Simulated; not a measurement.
## The honeycomb InP monolayer under a gate

Aim: charge, voltage and capacitance of the honeycomb InP monolayer in a field-effect set-up.

Main program and level: unnamed code; plane-wave DFT, PBE-D3(BJ), built-in PAW.

### 1. Set-up

The cell holds 2 atoms: 1 P and 1 In. Cell: a = 4.250 Å, b = 4.250 Å, c = 32.000 Å, α = 90.0°, β = 90.0°, γ = 120.0°. Vacuum lies along c.

### 2. Relaxing the slab

The starting cell is a guess, so the in-plane lattice and the atoms are relaxed first, with the slab cut off from its images along the normal.

The input, input.yaml:

```yaml
crystal:
  lattice:
    - [4.25, 0.0, 0.0]
    - [-2.125, 3.6806079661, 0.0]
    - [0.0, 0.0, 31.9999999995]
  atoms:
    - { symbol: P, position: [0.6666666667, 0.3333333333, 0.4921875] }
    - { symbol: In, position: [0.3333333333, 0.6666666667, 0.5078125] }
  periodic: [true, true, false]
kpoints:
  mp_grid: { grid: [12, 12, 1] }
hamiltonian:
  xc: pbe
  dispersion: d3bj
scf:
  occupations: { method: fermi_dirac, width: 0.05 }
  convergence: { dr2_threshold: 1.0e-09 }
relax:
  f_tol: 0.004
  max_steps: 90
  cell: {}
output:
  write_potential: true
  write_density: true
  volumetric_format: npy
```

Command:

```bash
$ dft run input.yaml --threads 4 --pin off --max-ram 16384MiB --backend cpu --events-out ev --progress --plain --runs-dir out
```

Numbers of over 12 decimals in the logs are rounded to 6 here.

The log of the run:

```text
Warning: relax.cell: scf.convergence.dr2_threshold = 1e-9 eV is looser than the 1.81405895691e-10 eV advised for a relaxation that steers and ends on the stress (1e-10 eV for each atom of the cell: 2, times the square of relax.cell.stress_2d_tol = 0.05 N/m over 10.5 Å (the atoms' height at the walk's start and 5 Å past either face), 4.762e-2 GPa, over a crystal's default 0.05). What an SCF threshold leaves in a stress goes as its square root, and in the free energy as the threshold itself, and one threshold admits the most on a small cell: [figures from the program's tests cut] Set scf.convergence.dr2_threshold to 1.81405895691e-10 eV or tighter. [rest of the remark cut]
Engine: dft, aarch64-unknown-linux-gnu
Pseudopotentials: kind: paw
Pseudopotential: P, paw, valence charge 5, recommended cutoff 420 eV (normal), P.paw
Pseudopotential: In, paw, valence charge 13, recommended cutoff 420 eV (normal), In.paw
Functional definition: PBE
  parameter kappa = 0.804
  parameter beta = 0.066725
  exchange = pbe_x(kappa = kappa, mu = beta*pi^2/3)
  correlation = pbe_c(beta = beta)
Crystal: 2 atoms, lattice volume = 500.563 Å³
Basis set: ecut = 420 eV, 9737 PW (Γ), exchange–correlation on 60×60×432 points (8 copies of the dense FFT grid, shifted against one another)
Bands: 13, of which v1, the nominal top of the filled ones, is band 9 counted from 1 (8 counted from 0)
Symmetry: 6 space group operations
Space group: P3m1 (ITA 156), of the structure as read, at distance tolerance 7.9e-5 Å
k-points: 19 of 144 (time reversal used)
Non-local potential: P, projectors of the file, l = 0: 2, l = 1: 2, l = 2: 2
Non-local potential: In, projectors of the file, l = 0: 2, l = 1: 2, l = 2: 2, l = 3: 2
PAW form: soft (Blöchl's): semilocal exchange-correlation on the pseudo side does not see the compensation charge
PAW one-centre angular grid: P, 110 points (default); XC on 64 Gauss nodes
PAW one-centre angular grid: In, 590 points (default); XC on 64 Gauss nodes
Initial density: superposition of atomic densities (neutral atoms: chi_scale 0, normalization atom), corrected by the library's trained network
Initial wavefunctions: pseudopotential atomic-orbital guess
Functional: x = pbe(κ = 0.804, μ = 0.219515), c = pbe(β = 0.066725)
SCF iter   1: F=—  HF=-6353.385725 eV  |F-HF|=—  |Δ(HF+E_count)|=         —  Δρ=1.43e-3  dr2=1.66e-2  ethr=1.77e-3  ⟨swp⟩=11.0  Hψ=2341  notcnv=0
preconditioner: auto → none  [insulator: Δε(μ)=0.883 eV  Ē_g=13.777 eV  σ=0.050 eV  W_gap=1.00  n_scr=14 (ndim 8)  ℏωp=7.0 eV  f_vac=0.834  D(μ)=0.00/eV (n_scr^D=0)  ε∞_Penn≈1.3]
SCF iter   2: F=—  HF=-6353.385548 eV  |F-HF|=—  |Δ(HF+E_count)|=   1.76e-4  Δρ=4.94e-4  dr2=1.50e-3  ethr=9.25e-5  ⟨swp⟩=4.1  Hψ=728  notcnv=0
SCF iter   3: F=—  HF=-6353.386548 eV  |F-HF|=—  |Δ(HF+E_count)|=   1.00e-3  Δρ=2.02e-4  dr2=3.06e-4  ethr=8.36e-6  ⟨swp⟩=3.1  Hψ=555  notcnv=0
SCF iter   4: F=—  HF=-6353.386862 eV  |F-HF|=—  |Δ(HF+E_count)|=   3.14e-4  Δρ=6.58e-5  dr2=4.68e-5  ethr=1.70e-6  ⟨swp⟩=3.3  Hψ=525  notcnv=0
SCF iter   5: F=—  HF=-6353.386889 eV  |F-HF|=—  |Δ(HF+E_count)|=   2.67e-5  Δρ=3.97e-5  dr2=5.47e-5  ethr=2.60e-7  ⟨swp⟩=2.6  Hψ=446  notcnv=0
SCF iter   6: F=—  HF=-6353.386879 eV  |F-HF|=—  |Δ(HF+E_count)|=   9.27e-6  Δρ=9.50e-6  dr2=5.00e-7  ethr=2.60e-7  ⟨swp⟩=3.2  Hψ=430  notcnv=0
SCF iter   7: F=—  HF=-6353.386842 eV  |F-HF|=—  |Δ(HF+E_count)|=   3.71e-5  Δρ=3.57e-6  dr2=5.67e-8  ethr=2.78e-9  ⟨swp⟩=3.2  Hψ=510  notcnv=0
SCF iter   8: F=—  HF=-6353.386842 eV  |F-HF|=—  |Δ(HF+E_count)|=   1.48e-8  Δρ=9.02e-7  dr2=4.55e-9  ethr=3.15e-10  ⟨swp⟩=2.5  Hψ=460  notcnv=0
SCF iter   9: F=-6353.386842 eV  HF=-6353.386842 eV  |F-HF|=2.40e-10  |Δ(HF+E_count)|=   5.08e-9  Δρ=1.20e-7  dr2=1.48e-10  ethr=5.56e-12  ⟨swp⟩=11.7  Hψ=1866  notcnv=0
SCF 1 converged in 9 iterations: F = -6353.386842 eV  dr2 = 1.48e-10
  greatest PAW one-centre occupation: 0.982 electrons in one spin orbital (limit 2), on the In atom at site 1 (counted from 0), in its partial waves of l = 2
relax step   1: F+E_penalty+E_count = -6353.38684235 eV  Δ(F+E_penalty+E_count) = +0.000e0 eV  max|allowed force component| = 5.385e-2 eV/Å  Δτ_max = 0.0000 Å  P = -0.800 N/m  Ω = 500.563 Å³  fix = [c, alpha, beta]  reactions: c +0.000 N/m  (9 SCF iters, accepted)
Crystal: 2 atoms, lattice volume = 493.725 Å³
Basis set: ecut = 420 eV, 9593 PW (Γ), exchange–correlation on 60×60×432 points (8 copies of the dense FFT grid, shifted against one another)
Initial density: handed on by an earlier stage of this run
Initial wavefunctions: those handed on with the density
iter 1 solved again at ethr=6.73e-6 eV; its pass at ethr=3.10e-3 eV (dr2=1.21e-3 eV) is discarded
SCF iter   1: F=—  HF=-6353.394905 eV  |F-HF|=—  |Δ(HF+E_count)|=         —  Δρ=3.24e-4  dr2=1.35e-3  ethr=6.73e-6  ⟨swp⟩=3.4  Hψ=2212  notcnv=0
preconditioner: auto → none  [insulator: Δε(μ)=1.058 eV  Ē_g=13.834 eV  σ=0.050 eV  W_gap=1.00  n_scr=16 (ndim 8)  ℏωp=7.1 eV  f_vac=0.831  D(μ)=0.00/eV (n_scr^D=0)  ε∞_Penn≈1.3]
SCF iter   2: F=—  HF=-6353.394710 eV  |F-HF|=—  |Δ(HF+E_count)|=   1.95e-4  Δρ=2.13e-4  dr2=9.97e-4  ethr=6.73e-6  ⟨swp⟩=3.0  Hψ=456  notcnv=0
SCF iter   3: F=—  HF=-6353.394550 eV  |F-HF|=—  |Δ(HF+E_count)|=   1.60e-4  Δρ=8.56e-5  dr2=1.47e-4  ethr=5.54e-6  ⟨swp⟩=3.2  Hψ=435  notcnv=0
SCF iter   4: F=—  HF=-6353.394525 eV  |F-HF|=—  |Δ(HF+E_count)|=   2.51e-5  Δρ=4.01e-5  dr2=7.40e-6  ethr=8.17e-7  ⟨swp⟩=2.7  Hψ=410  notcnv=0
SCF iter   5: F=—  HF=-6353.394531 eV  |F-HF|=—  |Δ(HF+E_count)|=   6.27e-6  Δρ=1.06e-5  dr2=4.23e-7  ethr=4.11e-8  ⟨swp⟩=2.6  Hψ=400  notcnv=0
SCF iter   6: F=—  HF=-6353.394488 eV  |F-HF|=—  |Δ(HF+E_count)|=   4.25e-5  Δρ=1.80e-6  dr2=1.21e-8  ethr=2.35e-9  ⟨swp⟩=2.6  Hψ=437  notcnv=0
SCF iter   7: F=-6353.394488 eV  HF=-6353.394488 eV  |F-HF|=5.44e-10  |Δ(HF+E_count)|=   1.69e-8  Δρ=3.26e-7  dr2=4.43e-10  ethr=5.56e-12  ⟨swp⟩=9.7  Hψ=2137  notcnv=0
SCF 2 converged in 7 iterations: F = -6353.394488 eV  dr2 = 4.43e-10
relax step   2: F+E_penalty+E_count = -6353.39448839 eV  Δ(F+E_penalty+E_count) = -7.646e-3 eV  max|allowed force component| = 1.730e-2 eV/Å  Δτ_max = 0.0005 Å  P = -0.309 N/m  Ω = 493.725 Å³  energy of the carried Pulay correction = +1.615e-4 eV  fix = [c, alpha, beta]  reactions: c -0.000 N/m  (7 SCF iters, accepted)
Crystal: 2 atoms, lattice volume = 489.379 Å³
Basis set: ecut = 420 eV, 9437 PW (Γ), exchange–correlation on 60×60×432 points (8 copies of the dense FFT grid, shifted against one another)
iter 1 solved again at ethr=2.75e-6 eV; its pass at ethr=3.10e-3 eV (dr2=4.94e-4 eV) is discarded
SCF iter   1: F=—  HF=-6353.396014 eV  |F-HF|=—  |Δ(HF+E_count)|=         —  Δρ=2.06e-4  dr2=5.60e-4  ethr=2.75e-6  ⟨swp⟩=3.3  Hψ=2223  notcnv=0
preconditioner: auto → none  [insulator: Δε(μ)=1.138 eV  Ē_g=13.859 eV  σ=0.050 eV  W_gap=1.00  n_scr=16 (ndim 8)  ℏωp=7.1 eV  f_vac=0.831  D(μ)=0.00/eV (n_scr^D=0)  ε∞_Penn≈1.3]
SCF iter   2: F=—  HF=-6353.395941 eV  |F-HF|=—  |Δ(HF+E_count)|=   7.34e-5  Δρ=1.44e-4  dr2=4.58e-4  ethr=2.75e-6  ⟨swp⟩=3.1  Hψ=462  notcnv=0
SCF iter   3: F=—  HF=-6353.395868 eV  |F-HF|=—  |Δ(HF+E_count)|=   7.27e-5  Δρ=5.55e-5  dr2=6.15e-5  ethr=2.55e-6  ⟨swp⟩=3.2  Hψ=421  notcnv=0
SCF iter   4: F=—  HF=-6353.395860 eV  |F-HF|=—  |Δ(HF+E_count)|=   8.70e-6  Δρ=2.59e-5  dr2=3.16e-6  ethr=3.42e-7  ⟨swp⟩=2.8  Hψ=436  notcnv=0
SCF iter   5: F=—  HF=-6353.395862 eV  |F-HF|=—  |Δ(HF+E_count)|=   2.81e-6  Δρ=6.59e-6  dr2=1.41e-7  ethr=1.76e-8  ⟨swp⟩=2.7  Hψ=420  notcnv=0
SCF iter   6: F=—  HF=-6353.395819 eV  |F-HF|=—  |Δ(HF+E_count)|=   4.35e-5  Δρ=1.21e-6  dr2=5.43e-9  ethr=7.85e-10  ⟨swp⟩=2.7  Hψ=453  notcnv=0
SCF iter   7: F=-6353.395819 eV  HF=-6353.395819 eV  |F-HF|=2.13e-10  |Δ(HF+E_count)|=   6.90e-9  Δρ=1.83e-7  dr2=1.50e-10  ethr=5.56e-12  ⟨swp⟩=11.7  Hψ=1887  notcnv=0
SCF 3 converged in 7 iterations: F = -6353.395819 eV  dr2 = 1.50e-10
  Residual-converged pass: ⟨swp⟩=1.1  Hψ=324  notcnv=0  max |occ|·‖R‖ = 7.0e-9 eV (tolerance 1.0e-8 eV)  dr2=1.50e-10  dr2_onsite=9.66e-12  max |Δocc| = 1.2e-22
relax step   3: F+E_penalty+E_count = -6353.39581891 eV  Δ(F+E_penalty+E_count) = -1.331e-3 eV  max|allowed force component| = 4.124e-3 eV/Å  Δτ_max = 0.0012 Å  P = +0.019 N/m  Ω = 489.379 Å³  energy of the carried Pulay correction = +2.653e-4 eV  fix = [c, alpha, beta]  reactions: c +0.000 N/m  (7 SCF iters, accepted)
[...]
relax step   4: F+E_penalty+E_count = -6353.39582180 eV  Δ(F+E_penalty+E_count) = -2.890e-6 eV  max|allowed force component| = 2.177e-4 eV/Å  Δτ_max = 0.0009 Å  P = -0.000 N/m  Ω = 489.560 Å³  energy of the carried Pulay correction = +2.609e-4 eV  fix = [c, alpha, beta]  reactions: c -0.000 N/m  (7 SCF iters, accepted)
Initial wavefunctions: pseudopotential atomic-orbital guess (no wavefunctions were taken with the density)
iter 1 solved again at ethr=5.19e-7 eV; its pass at ethr=3.10e-3 eV (dr2=9.33e-5 eV) is discarded
SCF iter   1: F=—  HF=-6353.395595 eV  |F-HF|=—  |Δ(HF+E_count)|=         —  Δρ=1.17e-5  dr2=1.18e-7  ethr=5.19e-7  ⟨swp⟩=4.9  Hψ=3396  notcnv=0
eigensolver tolerance schedule: the retry pair's looser diagonalisation over-reported the residual by 793.02 of it (diagonalisation noise at 0.15 of the residual, at the tolerance the schedule requests for it); recorded, not acted on — ethr = c·dr2/N_el stays at c = 1.0e-1
preconditioner: auto → none  [insulator: Δε(μ)=1.139 eV  Ē_g=13.850 eV  σ=0.050 eV  W_gap=1.00  n_scr=16 (ndim 8)  ℏωp=7.1 eV  f_vac=0.832  D(μ)=0.00/eV (n_scr^D=0)  ε∞_Penn≈1.3]
SCF iter   2: F=—  HF=-6353.395559 eV  |F-HF|=—  |Δ(HF+E_count)|=   3.54e-5  Δρ=5.25e-6  dr2=2.40e-8  ethr=6.53e-10  ⟨swp⟩=3.6  Hψ=624  notcnv=0
SCF iter   3: F=—  HF=-6353.395559 eV  |F-HF|=—  |Δ(HF+E_count)|=   3.96e-8  Δρ=1.39e-6  dr2=8.88e-9  ethr=1.33e-10  ⟨swp⟩=3.0  Hψ=463  notcnv=0
SCF iter   4: F=—  HF=-6353.395560 eV  |F-HF|=—  |Δ(HF+E_count)|=   2.91e-9  Δρ=6.92e-7  dr2=1.31e-8  ethr=4.93e-11  ⟨swp⟩=2.5  Hψ=443  notcnv=0
SCF iter   5: F=-6353.395559 eV  HF=-6353.395559 eV  |F-HF|=4.87e-10  |Δ(HF+E_count)|=   2.02e-9  Δρ=2.29e-7  dr2=6.75e-10  ethr=5.56e-12  ⟨swp⟩=13.4  Hψ=2304  notcnv=0
SCF 5 converged in 5 iterations: F = -6353.395559 eV  dr2 = 6.75e-10
relax step   5: F+E_penalty+E_count = -6353.39555950 eV  Δ(F+E_penalty+E_count) = +2.623e-4 eV  max|allowed force component| = 2.810e-4 eV/Å  Δτ_max = 0.0000 Å  P = -0.001 N/m  Ω = 489.560 Å³  fix = [c, alpha, beta]  reactions: c -0.000 N/m  stress off target by 7.39e-4 N/m on what of the cell is left free  SCF on the basis re-selected at this cell (its energy is not comparable with the rows above)  (5 SCF iters)
basis re-selected at this cell: Δ(F+E_penalty+E_count) = +2.623e-4 eV, ΔP = -0.000 N/m vs the last step (what re-selecting the basis moved, of the pressure what is left beyond the Pulay correction that the steps carried, after the strain that the cell walked since its last selection, with what the two solves' SCF thresholds leave and, on support functions, any second-order correction that the steps lacked; it is no m [...]
SCF converged after 5 iterations
Free energy (F): -6353.395559 eV
Harris-Foulkes:  -6353.395559 eV  (|F-HF|=4.87e-10)
Internal energy: -6353.395559 eV  (E = F + TS)
E sigma→0 (E₀):  -6353.395559 eV
Entropy (-TS):   -0.000000 eV (-0.000 meV/atom)
Fermi energy:    -4.551684 eV
--- Per-component energies (eV) ---
  E_band       = -263.139797
  E_kinetic    = 310.911723
  E_local      = -15394.084457  (includes V_loc(G=0)·N_el)
  E_nonlocal   = 401.020416
  E_hartree    = 7443.861849
  E_xc         = -275.387274
  E_vxc        = -158.056690  (∫ρ·V_xc dr)
  E_paw        = -4724.113550  (= ΣΔE_a)
  E_vpaw       = -310.654464  (= ΣTr[D̂ρ^β])
  E_aug_tail   = 0.000029  (compensation charges beyond the density's cutoff)
  E_ewald      = 5884.654477
  E_disp       = -0.258771  (pairwise vdW)
  E_smearing   = -0.000000  (= −TS)
  E_closure    = -0.000000  (closes the sum)
  Σ components = -6353.395559   (vs F -6353.395559, Δ=0.00e0)
--- Forces (eV/Å), atoms counted from 1 ---
  atom   1  P     -0.00000000     0.00000000    -0.00028542
  atom   2  In     0.00000000    -0.00000000     0.00027657
  max |Σ_I F_I| component: 8.85e-6 eV/Å
--- 2D stress c σ (N/m, compression-positive) ---
       -0.000739       0.000000      -0.000000
       -0.000000      -0.000739       0.000000
       -0.000000       0.000000      -0.000000
  P = ½ c Tr σ = -0.0007 N/m
--- Band table (eV; the first three rows and the last of 19) ---
  k-point 0: bands = [... 5 lower, -15.2429, -7.1270, -5.3322, -5.3322, -4.0173, -1.6233, -0.3565, -0.1661]
  k-point 1: bands = [... 5 lower, -15.1836, -7.1401, -5.9342, -5.4511, -3.4639, -1.5465, -0.3136, -0.2607]
  k-point 2: bands = [... 5 lower, -15.0094, -7.5257, -6.4536, -5.7417, -2.8514, -1.4434, -0.3273, -0.0333]
  k-point 18: bands = [... 5 lower, -13.7000, -10.3000, -8.0191, -5.1566, -3.0083, 0.2588, 0.3353, 1.6384]
  the weakly bound empty levels are not read free of the cell's end (no_gap_told)
--- Relaxed structure (4 steps of the walk, 4 accepted, 1 SCFs on fresh bases) ---
  F+E_penalty+E_count = -6353.39555950 eV   max|allowed force component| = 2.810e-4 eV/Å   (the final SCF, on the basis selected at the relaxed cell)
  cell:  # Å, volume = 489.5604 Å³
    - [4.203033, 0, 0]
    - [-2.101517, 3.639934, 0]
    - [0, 0, 31.9999999995]
  atoms:
    - { symbol: P, position: [0.666667, 0.333333, 0.492138] }
    - { symbol: In, position: [0.333333, 0.666667, 0.507862] }
```

Run time: 18 s. Hardware: 4 threads of Arm Neoverse V1, shared host; peak memory 0.73 GiB; 66 s of CPU time.

The steps of the relaxation:

```
step  energy less that of the first step (eV)  largest force component (eV/Å)  volume (Å³)
   1                                   0.0000                          0.0538       500.56
   2                                  -0.0076                          0.0173       493.72
   3                                  -0.0090                          0.0041       489.38
   4                                  -0.0090                          0.0002       489.56
  5*                                  -0.0087                          0.0003       489.56
```

Relaxation steps marked * repeat the geometry before them on a plane-wave basis chosen anew for their cell, so energy and pressure can jump there.

The run keeps the 6 symmetry operations that it works with, so distortions that break them were not tested.

```
cell as run  before  after  change
      a (Å)   4.250  4.203  -1.1 %
      b (Å)   4.250  4.203  -1.1 %
```

The relaxed structure:

```xyz
2
Lattice="4.2030 0.0000 0.0000 -2.1015 3.6399 0.0000 0.0000 0.0000 32.0000" Properties=species:S:1:pos:R:3
P     2.1015    1.2133   15.7484
In    0.0000    2.4266   16.2516
```

The lattice constant a goes from 4.250 to 4.203 Å.

[end of part 1 of 4]

[Logs are printed without paths, hosts, clocks, repeated set-up lines and the standing remarks that a program may print on its own settings, such as how far it seeks lower states.]

[Hosts, paths, dates, database ids (printed as entryN), source tags and the programs' standing remarks are cut or masked in the printed files.]

[Maps of the electrostatic potential energy from the program leave out the sawtooth potential of an applied field or a dipole correction, so their vacuum need not be flat; planar profiles and work functions include it.]
